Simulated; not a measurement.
## SrCl2 (111) on Al(111): work function and capacitance

Wanted: Δφ, ε and EOT of SrCl2 (111) on Al(111).

Method: plane-wave DFT, PBE-D3(BJ), built-in PAW.

## Step 1: The structure

The cell holds 12 atoms: 12 Al. Cell: a = 4.936 Å, b = 4.936 Å, c = 25.043 Å, α = 90.0°, β = 90.0°, γ = 120.0°. Vacuum lies along c.

## Step 2: The bare metal

The metal alone, strained to the film's lattice, gives the work function from which the change is counted. The dipole correction removes the false field that a one-sided slab makes across the periodic vacuum, so each face gets a flat vacuum level of its own.

input.yaml

```yaml
crystal:
  lattice:
    - [4.93560533, 0.0, 0.0]
    - [-2.46780267, 4.2743596, 0.0]
    - [0.0, 0.0, 25.0427753112]
  atoms:
    - { symbol: Al, position: [0.0, 0.0, 0.3593850876] }
    - { symbol: Al, position: [0.33333333, 0.66666667, 0.3593850876] }
    - { symbol: Al, position: [0.66666667, 0.33333333, 0.3593850876] }
    - { symbol: Al, position: [0.0, 0.33333333, 0.4531283625] }
    - { symbol: Al, position: [0.33333333, 0.0, 0.4531283625] }
    - { symbol: Al, position: [0.66666667, 0.66666667, 0.4531283625] }
    - { symbol: Al, position: [0.0, 0.66666667, 0.5468716375] }
    - { symbol: Al, position: [0.33333333, 0.33333333, 0.5468716375] }
    - { symbol: Al, position: [0.66666667, 0.0, 0.5468716375] }
    - { symbol: Al, position: [0.0, 0.0, 0.6406149124] }
    - { symbol: Al, position: [0.33333333, 0.66666667, 0.6406149124] }
    - { symbol: Al, position: [0.66666667, 0.33333333, 0.6406149124] }
kpoints:
  mp_grid: { grid: [12, 12, 1] }
hamiltonian:
  xc: pbe
  dispersion: d3bj
scf:
  occupations: { method: fermi_dirac, width: 0.1 }
  convergence: { dr2_threshold: 1.0e-09 }
efield:
  axis: 3
  dipole_correction: true
  ramp_position: 0.97
  ramp_width: 0.06
relax:
  f_tol: 0.01
  max_steps: 90
  constraints: [{ sites: [0, 1, 2, 3, 4, 5] }]
output:
  write_potential: true
  write_density: true
  volumetric_format: npy
```

Command:

```bash
$ dft run input.yaml --threads 4 --pin off --max-ram 12288MiB --backend cpu --events-out ev --progress --plain --runs-dir out
```

Numbers of over 12 decimals in the logs are rounded to 6 here.

The log of the run:

```text
Engine: dft, aarch64-unknown-linux-gnu
Pseudopotentials: kind: paw
Pseudopotential: Al, paw, valence charge 3, recommended cutoff 420 eV (normal), Al.paw
Functional definition: PBE
  parameter kappa = 0.804
  parameter beta = 0.066725
  exchange = pbe_x(kappa = kappa, mu = beta*pi^2/3)
  correlation = pbe_c(beta = beta)
Crystal: 12 atoms, lattice volume = 528.316 Å³
Basis set: ecut = 420 eV, 10361 PW (Γ), exchange–correlation on 72×72×360 points (8 copies of the dense FFT grid, shifted against one another)
Bands: 30, of which v1, the nominal top of the filled ones, is band 18 counted from 1 (17 counted from 0)
Symmetry: 18 space group operations
k-points: 19 of 144 (time reversal used)
Non-local potential: Al, projectors of the file, l = 0: 2, l = 1: 2, l = 2: 1
PAW form: soft (Blöchl's): semilocal exchange-correlation on the pseudo side does not see the compensation charge
PAW one-centre angular grid: Al, 110 points (default); XC on 64 Gauss nodes
Initial density: superposition of atomic densities (neutral atoms: chi_scale 0, normalization atom), corrected by the library's trained network
Initial wavefunctions: pseudopotential atomic-orbital guess
Functional: x = pbe(κ = 0.804, μ = 0.219515), c = pbe(β = 0.066725)
SCF iter   1: F=—  HF=-6450.928514 eV  |F-HF|=—  |Δ(HF+E_count)|=         —  Δρ=1.29e-3  dr2=1.22e-1  ethr=1.77e-3  p=0.000 e·Å  D=9.08e-15 V/Å  ΔV_dip=-0.00 eV  dr2_dipole=4.99e-8  V_vac-E_F(+/−)=3.97/3.97 eV  ⟨swp⟩=9.2  Hψ=3636  notcnv=0  defer=1
efield: sawtooth ramp at fractional position 0.9700 (set: `efield.ramp_position`, or a place that a band, a saddle search or an elastic batch's reference lends), width 0.0600; the density the first Hamiltonian is built on has a dipole p = 0.000 e·Å; the dipole correction subtracts the counter field D = 9.08e-15 V/Å, which shifts the + side's vacuum level by -0.00 eV against the − side's; the planar-averaged density in the ramp window peaks in size at 7.4e-6 e/Å³
preconditioner: auto → LDOS  [metal: Δε(μ)=0.038 eV  Ē_g=6.261 eV  σ=0.100 eV  W_gap=0.09  n_scr=54 (ndim 8)  ℏωp=9.7 eV  f_vac=0.517  D(μ)=6.37/eV (n_scr^D=16)  β→1.0]
SCF iter   2: F=—  HF=-6450.922687 eV  |F-HF|=—  |Δ(HF+E_count)|=   5.83e-3  Δρ=3.68e-4  dr2=2.62e-3  ethr=3.39e-4  p=0.000 e·Å  D=1.16e-6 V/Å  ΔV_dip=-0.00 eV  dr2_dipole=3.96e-8  V_vac-E_F(+/−)=4.07/4.07 eV  ⟨swp⟩=2.1  Hψ=744  notcnv=0  defer=4
SCF iter   3: F=—  HF=-6450.923194 eV  |F-HF|=—  |Δ(HF+E_count)|=   5.06e-4  Δρ=1.02e-4  dr2=1.97e-4  ethr=7.27e-6  p=0.000 e·Å  D=1.56e-6 V/Å  ΔV_dip=-0.00 eV  dr2_dipole=2.82e-12  V_vac-E_F(+/−)=4.07/4.07 eV  ⟨swp⟩=2.6  Hψ=970  notcnv=0  defer=4
SCF iter   4: F=—  HF=-6450.923208 eV  |F-HF|=—  |Δ(HF+E_count)|=   1.45e-5  Δρ=2.33e-5  dr2=1.09e-5  ethr=5.48e-7  p=-0.000 e·Å  D=-1.91e-7 V/Å  ΔV_dip=0.00 eV  dr2_dipole=6.25e-11  V_vac-E_F(+/−)=4.07/4.07 eV  ⟨swp⟩=2.6  Hψ=975  notcnv=0  defer=4
SCF iter   5: F=—  HF=-6450.923284 eV  |F-HF|=—  |Δ(HF+E_count)|=   7.62e-5  Δρ=8.65e-6  dr2=6.64e-7  ethr=3.04e-8  p=0.000 e·Å  D=2.27e-8 V/Å  ΔV_dip=-0.00 eV  dr2_dipole=1.55e-12  V_vac-E_F(+/−)=4.06/4.06 eV  ⟨swp⟩=2.6  Hψ=981  notcnv=0  defer=4
SCF iter   6: F=—  HF=-6450.923267 eV  |F-HF|=—  |Δ(HF+E_count)|=   1.72e-5  Δρ=2.07e-6  dr2=8.96e-8  ethr=1.85e-9  p=0.000 e·Å  D=1.98e-8 V/Å  ΔV_dip=-0.00 eV  dr2_dipole=8.25e-15  V_vac-E_F(+/−)=4.06/4.06 eV  ⟨swp⟩=2.5  Hψ=983  notcnv=0  defer=5
SCF iter   7: F=—  HF=-6450.923267 eV  |F-HF|=—  |Δ(HF+E_count)|=   4.42e-8  Δρ=3.88e-7  dr2=3.15e-9  ethr=2.49e-10  p=-0.000 e·Å  D=-1.18e-8 V/Å  ΔV_dip=0.00 eV  dr2_dipole=6.65e-14  V_vac-E_F(+/−)=4.06/4.06 eV  ⟨swp⟩=2.9  Hψ=933  notcnv=0  defer=5
SCF iter   8: F=-6450.923267 eV  HF=-6450.923267 eV  |F-HF|=1.27e-10  |Δ(HF+E_count)|=   3.62e-9  Δρ=4.77e-8  dr2=1.09e-10  ethr=2.78e-12  p=0.000 e·Å  D=1.20e-8 V/Å  ΔV_dip=-0.00 eV  dr2_dipole=2.42e-15  V_vac-E_F(+/−)=4.06/4.06 eV  ⟨swp⟩=9.3  Hψ=3401  notcnv=0
SCF 1 converged in 8 iterations: F = -6450.923267 eV  dr2 = 1.09e-10
  greatest PAW one-centre occupation: 0.464 electrons in one spin orbital (limit 2), on the Al atom at site 2 (counted from 0), in its partial waves of l = 0
relax step   1: F+E_penalty+E_count = -6450.92326713 eV  Δ(F+E_penalty+E_count) = +0.000e0 eV  max|allowed force component| = 1.328e-1 eV/Å  Δτ_max = 0.0000 Å  (8 SCF iters, accepted)
Initial density: handed on by an earlier stage of this run
Initial wavefunctions: those handed on with the density
iter 1 solved again at ethr=1.03e-3 eV; its pass at ethr=3.10e-3 eV (dr2=3.71e-1 eV) is discarded
SCF iter   1: F=—  HF=-6450.989692 eV  |F-HF|=—  |Δ(HF+E_count)|=         —  Δρ=2.60e-3  dr2=3.83e-1  ethr=1.03e-3  p=0.000 e·Å  D=9.69e-9 V/Å  ΔV_dip=-0.00 eV  dr2_dipole=2.75e-2  V_vac-E_F(+/−)=4.09/4.09 eV  ⟨swp⟩=1.1  Hψ=2867  notcnv=0  defer=6
efield: sawtooth ramp at fractional position 0.9700 (set: `efield.ramp_position`, or a place that a band, a saddle search or an elastic batch's reference lends), width 0.0600; the density the first Hamiltonian is built on has a dipole p = 0.000 e·Å; the dipole correction subtracts the counter field D = 9.69e-9 V/Å, which shifts the + side's vacuum level by -0.00 eV against the − side's; the planar-averaged density in the ramp window peaks in size at 1.8e-7 e/Å³
preconditioner: auto → LDOS  [metal: Δε(μ)=0.009 eV  Ē_g=6.332 eV  σ=0.100 eV  W_gap=0.02  n_scr=54 (ndim 8)  ℏωp=9.7 eV  f_vac=0.523  D(μ)=5.78/eV (n_scr^D=10)  β→1.0]
SCF iter   2: F=—  HF=-6450.956261 eV  |F-HF|=—  |Δ(HF+E_count)|=   3.34e-2  Δρ=7.83e-4  dr2=1.22e-2  ethr=1.03e-3  p=0.001 e·Å  D=4.29e-4 V/Å  ΔV_dip=-0.01 eV  dr2_dipole=2.69e-3  V_vac-E_F(+/−)=4.02/4.03 eV  ⟨swp⟩=2.2  Hψ=709  notcnv=0  defer=6
SCF iter   3: F=—  HF=-6450.957142 eV  |F-HF|=—  |Δ(HF+E_count)|=   8.81e-4  Δρ=2.02e-4  dr2=8.62e-4  ethr=3.39e-5  p=-0.000 e·Å  D=-1.18e-4 V/Å  ΔV_dip=0.00 eV  dr2_dipole=2.16e-5  V_vac-E_F(+/−)=4.02/4.02 eV  ⟨swp⟩=2.4  Hψ=912  notcnv=0  defer=6
SCF iter   4: F=—  HF=-6450.957198 eV  |F-HF|=—  |Δ(HF+E_count)|=   5.59e-5  Δρ=4.28e-5  dr2=3.43e-5  ethr=2.39e-6  p=-0.000 e·Å  D=-1.47e-4 V/Å  ΔV_dip=0.00 eV  dr2_dipole=2.31e-6  V_vac-E_F(+/−)=4.02/4.01 eV  ⟨swp⟩=2.5  Hψ=901  notcnv=0  defer=6
SCF iter   5: F=—  HF=-6450.957304 eV  |F-HF|=—  |Δ(HF+E_count)|=   1.07e-4  Δρ=1.49e-5  dr2=1.74e-6  ethr=9.53e-8  p=-0.001 e·Å  D=-2.76e-4 V/Å  ΔV_dip=0.01 eV  dr2_dipole=3.22e-7  V_vac-E_F(+/−)=4.02/4.01 eV  ⟨swp⟩=2.4  Hψ=928  notcnv=0  defer=6
[...]
SCF iter   4: F=—  HF=-6450.958230 eV  |F-HF|=—  |Δ(HF+E_count)|=   1.43e-4  Δρ=8.34e-6  dr2=2.22e-6  ethr=2.08e-7  p=-0.001 e·Å  D=-4.62e-4 V/Å  ΔV_dip=0.01 eV  dr2_dipole=1.37e-7  V_vac-E_F(+/−)=4.03/4.01 eV  ⟨swp⟩=2.0  Hψ=727  notcnv=0  defer=10
SCF iter   5: F=—  HF=-6450.958214 eV  |F-HF|=—  |Δ(HF+E_count)|=   1.61e-5  Δρ=1.56e-6  dr2=4.11e-8  ethr=6.18e-9  p=-0.001 e·Å  D=-4.63e-4 V/Å  ΔV_dip=0.01 eV  dr2_dipole=7.51e-10  V_vac-E_F(+/−)=4.03/4.01 eV  ⟨swp⟩=2.4  Hψ=945  notcnv=0  defer=10
SCF iter   6: F=—  HF=-6450.958214 eV  |F-HF|=—  |Δ(HF+E_count)|=   5.09e-8  Δρ=4.96e-7  dr2=5.61e-9  ethr=1.14e-10  p=-0.001 e·Å  D=-4.67e-4 V/Å  ΔV_dip=0.01 eV  dr2_dipole=8.12e-11  V_vac-E_F(+/−)=4.03/4.01 eV  ⟨swp⟩=2.8  Hψ=1087  notcnv=0  defer=10
SCF iter   7: F=-6450.958214 eV  HF=-6450.958214 eV  |F-HF|=6.32e-10  |Δ(HF+E_count)|=   2.84e-9  Δρ=1.72e-7  dr2=7.12e-10  ethr=2.78e-12  p=-0.001 e·Å  D=-4.67e-4 V/Å  ΔV_dip=0.01 eV  dr2_dipole=1.23e-11  V_vac-E_F(+/−)=4.03/4.01 eV  ⟨swp⟩=8.4  Hψ=3250  notcnv=0
SCF 3 converged in 7 iterations: F = -6450.958214 eV  dr2 = 7.12e-10
relax step   3: F+E_penalty+E_count = -6450.95821420 eV  Δ(F+E_penalty+E_count) = -9.244e-4 eV  max|allowed force component| = 1.236e-2 eV/Å  Δτ_max = 0.0140 Å  (7 SCF iters, accepted)
SCF iter   1: F=—  HF=-6450.958154 eV  |F-HF|=—  |Δ(HF+E_count)|=         —  Δρ=5.08e-5  dr2=1.38e-4  ethr=4.90e-6  p=-0.001 e·Å  D=-4.67e-4 V/Å  ΔV_dip=0.01 eV  dr2_dipole=1.50e-5  V_vac-E_F(+/−)=4.03/4.01 eV  ⟨swp⟩=2.2  Hψ=1121  notcnv=0  defer=10
efield: sawtooth ramp at fractional position 0.9700 (set: `efield.ramp_position`, or a place that a band, a saddle search or an elastic batch's reference lends), width 0.0600; the density the first Hamiltonian is built on has a dipole p = -0.001 e·Å; the dipole correction subtracts the counter field D = -4.67e-4 V/Å, which shifts the + side's vacuum level by +0.01 eV against the − side's; the planar-averaged density in the ramp window peaks in size at 1.3e-7 e/Å³
preconditioner: auto → LDOS  [metal: Δε(μ)=0.016 eV  Ē_g=6.308 eV  σ=0.100 eV  W_gap=0.04  n_scr=54 (ndim 8)  ℏωp=9.7 eV  f_vac=0.522  D(μ)=5.92/eV (n_scr^D=10)  β→1.0]
SCF iter   2: F=—  HF=-6450.958135 eV  |F-HF|=—  |Δ(HF+E_count)|=   1.90e-5  Δρ=3.51e-5  dr2=2.04e-5  ethr=3.83e-7  p=-0.001 e·Å  D=-4.73e-4 V/Å  ΔV_dip=0.01 eV  dr2_dipole=3.58e-8  V_vac-E_F(+/−)=4.03/4.01 eV  ⟨swp⟩=2.7  Hψ=1052  notcnv=0  defer=10
SCF iter   3: F=—  HF=-6450.958279 eV  |F-HF|=—  |Δ(HF+E_count)|=   1.45e-4  Δρ=6.17e-6  dr2=1.12e-6  ethr=5.65e-8  p=-0.001 e·Å  D=-4.42e-4 V/Å  ΔV_dip=0.01 eV  dr2_dipole=8.68e-8  V_vac-E_F(+/−)=4.03/4.01 eV  ⟨swp⟩=2.4  Hψ=885  notcnv=0  defer=10
SCF iter   4: F=—  HF=-6450.958262 eV  |F-HF|=—  |Δ(HF+E_count)|=   1.75e-5  Δρ=1.44e-6  dr2=4.17e-8  ethr=3.12e-9  p=-0.001 e·Å  D=-4.34e-4 V/Å  ΔV_dip=0.01 eV  dr2_dipole=2.91e-9  V_vac-E_F(+/−)=4.03/4.02 eV  ⟨swp⟩=2.3  Hψ=928  notcnv=0  defer=10
SCF iter   5: F=-6450.958262 eV  HF=-6450.958262 eV  |F-HF|=5.23e-9  |Δ(HF+E_count)|=   3.54e-8  Δρ=3.70e-7  dr2=9.49e-10  ethr=2.78e-12  p=-0.001 e·Å  D=-4.33e-4 V/Å  ΔV_dip=0.01 eV  dr2_dipole=2.72e-14  V_vac-E_F(+/−)=4.03/4.02 eV  ⟨swp⟩=7.8  Hψ=3868  notcnv=0
SCF 4 converged in 5 iterations: F = -6450.958262 eV  dr2 = 9.49e-10
relax step   4: F+E_penalty+E_count = -6450.95826200 eV  Δ(F+E_penalty+E_count) = -4.780e-5 eV  max|allowed force component| = 1.196e-4 eV/Å  Δτ_max = 0.0023 Å  (5 SCF iters, accepted)
NSCF: frozen V_eff on 19 k-points
the band table was solved once a step of the walk had ended and its energy, with any forces and stress, was formed, with the checks that follow a solve (3619 applications of the Hamiltonian). They found nothing against the state; the energy, forces and stress were not computed again (output.eigenvalues in the input reference)
WARN: The output density's exchange-correlation potential varies sharply where the density is thin. Do not read a vacuum level from v_tot or v_xc, or from such a field of the output density. On a cell that repeats whose density bears no net charge and no dipole along the vacuum's axis use v_es (v_loc + v_h of the components); under efield.dipole_correction with no amplitude use v_es + v_field, which holds any externa [...]
SCF converged after 5 iterations
Free energy (F): -6450.958262 eV
Harris-Foulkes:  -6450.958262 eV  (|F-HF|=5.23e-9)
Internal energy: -6450.766931 eV  (E = F + TS)
E sigma→0 (E₀):  -6450.862597 eV
Entropy (-TS):   -0.191331 eV (-15.944 meV/atom)
Fermi energy:    0.505279 eV
Dipole field:    D = -0.000433 V/Å  (p = -0.001264 e·Å, saw-weighted, corrected)
Work function:   Φ+ = 4.0259 eV   Φ− = 4.0151 eV
Levels:          The Fermi level and band energies are counted from a zero that moves with the ramp; work functions are not
--- Per-component energies (eV) ---
  E_band       = -133.374900
  E_kinetic    = 265.278395
  E_local      = -9226.140367  (includes V_loc(G=0)·N_el)
  E_nonlocal   = 125.601838
  E_hartree    = 4543.123151
  E_xc         = -471.614622
  E_vxc        = -340.413053  (∫ρ·V_xc dr)
  E_paw        = -5608.004874  (= ΣΔE_a)
  E_vpaw       = -43.947684  (= ΣTr[D̂ρ^β])
  E_aug_tail   = -0.000026  (compensation charges beyond the density's cutoff)
  E_efield     = 0.000000  (sawtooth field / dipole correction)
  E_vefield    = -0.000850  (∫n·V_field dr)
  E_ewald      = 3924.084868
  E_disp       = -3.095294  (pairwise vdW)
  E_smearing   = -0.191331  (= −TS)
  E_closure    = 0.000000  (closes the sum)
  Σ components = -6450.958262   (vs F -6450.958262, Δ=0.00e0)
--- Forces (eV/Å), atoms counted from 1 ---
  atom   1  Al     0.00000000     0.00000000     0.11016090
  atom   2  Al     0.00000000     0.00000000     0.11016090
  atom   3  Al     0.00000000     0.00000000     0.11016090
  atom   4  Al    -0.00000000     0.00000000    -0.11029186
  atom   5  Al    -0.00000000     0.00000000    -0.11029186
  atom   6  Al    -0.00000000     0.00000000    -0.11029186
  atom   7  Al     0.00000000     0.00000000     0.00000653
  atom   8  Al     0.00000000     0.00000000     0.00000653
  atom   9  Al     0.00000000    -0.00000000     0.00000653
  atom  10  Al    -0.00000000    -0.00000000     0.00011956
  atom  11  Al     0.00000000    -0.00000000     0.00011956
  atom  12  Al    -0.00000000    -0.00000000     0.00011956
  max |Σ_I F_I| component: 1.46e-5 eV/Å
--- Band table (eV; the first three rows and the last of 19) ---
  k-point 0: bands = [... 14 lower, -1.5596, -1.4277, -1.4277, -0.1518, -0.1518, -0.1486, -0.1486, 0.0741, ... 8 higher]
  k-point 1: bands = [... 14 lower, -1.2695, -0.8715, -0.8434, -0.6191, -0.2107, -0.1145, 0.1265, 0.4094, ... 8 higher]
  k-point 2: bands = [... 14 lower, -1.1323, -0.6341, -0.3650, 0.0110, 0.0667, 0.2832, 0.5565, 0.8046, ... 8 higher]
  k-point 18: bands = [... 14 lower, -0.4832, 0.1030, 0.1030, 0.1030, 1.1467, 1.1467, 1.1467, 2.5888, ... 8 higher]
--- Relaxed structure (4 steps of the walk, 4 accepted, 0 SCFs on fresh bases) ---
  F+E_penalty+E_count = -6450.95826200 eV   max|allowed force component| = 1.196e-4 eV/Å
  atoms:
    - { symbol: Al, position: [0.0, 0.0, 0.3593850876] }
    - { symbol: Al, position: [0.333333, 0.666667, 0.3593850876] }
    - { symbol: Al, position: [0.666667, 0.333333, 0.3593850876] }
    - { symbol: Al, position: [0.0, 0.333333, 0.453128] }
    - { symbol: Al, position: [0.333333, 0, 0.453128] }
    - { symbol: Al, position: [0.666667, 0.666667, 0.453128] }
    - { symbol: Al, position: [0.0, 0.666667, 0.543321] }
    - { symbol: Al, position: [0.333333, 0.333333, 0.543321] }
    - { symbol: Al, position: [0.666667, 6.666664731810541e-19, 0.543321] }
    - { symbol: Al, position: [-9.694066111119944e-19, 9.69406613076103e-19, 0.635452] }
    - { symbol: Al, position: [0.333333, 0.666667, 0.635452] }
    - { symbol: Al, position: [0.666667, 0.333333, 0.635452] }
```

The job ended after 23 s (4 threads of Arm Neoverse V1, shared host; peak memory 0.87 GiB).

The steps of the relaxation:

```csv
step,energy less that of the first step (eV),largest force component (eV/Å)
1,0.0000,0.1328
2,-0.0340,0.0602
3,-0.0349,0.0124
4,-0.0350,0.0001
```

The run keeps the 18 symmetry operations that it works with, so distortions that break them were not tested.

The atoms that moved most (Å):

```csv
atom,dx,dy,dz,length
Al11,0.000,0.000,-0.129,0.129
Al12,0.000,0.000,-0.129,0.129
Al10,0.000,0.000,-0.129,0.129
Al7,0.000,0.000,-0.089,0.089
Al8,0.000,0.000,-0.089,0.089
Al9,0.000,0.000,-0.089,0.089
```

Numbers from this step:

| Quantity | Value |
| --- | --- |
| energy at zero smearing | -6450.8626 eV |
| work function, upper face | 4.026 eV |
| dipole along the normal | -0.001264 e·Å |

Running mean over 2.348 and then 4.03 Å of the planar mean; the ramp of the sawtooth is left out. The electron's electrostatic potential energy less the Fermi level by z:

```csv
z (Å),electron's electrostatic potential energy less the Fermi level (eV)
3.5,4.01
4.0,4.00
4.5,3.98
5.0,3.90
5.5,3.64
6.0,3.11
6.5,2.29
7.0,1.28
7.5,0.221
8.0,-0.841
8.5,-1.89
9.0,-2.88
9.5,-3.72
10.0,-4.31
10.5,-4.62
11.0,-4.74
11.5,-4.77
12.0,-4.79
12.5,-4.81
13.0,-4.83
13.5,-4.83
14.0,-4.80
14.5,-4.66
15.0,-4.30
15.5,-3.66
16.0,-2.78
16.5,-1.75
17.0,-0.677
17.5,0.405
18.0,1.47
18.5,2.46
19.0,3.23
19.5,3.71
20.0,3.93
20.5,4.00
21.0,4.02
21.5,4.02
```

The relaxation took 4 steps and lowered the energy by 0.035 eV; the largest force on the free atoms ends at 1.2e-4 eV/Å.

The work function of the upper face is 4.03 eV.

(Part 1 of 5 ends here.)

[Logs are printed without paths, hosts, clocks, repeated set-up lines and the standing remarks that a program may print on its own settings, such as how far it seeks lower states.]

[Hosts, paths, dates, database ids (printed as entryN), source tags and the programs' standing remarks are cut or masked in the printed files.]

[Maps of the electrostatic potential energy from the program leave out the sawtooth potential of an applied field or a dipole correction, so their vacuum need not be flat; planar profiles and work functions include it.]
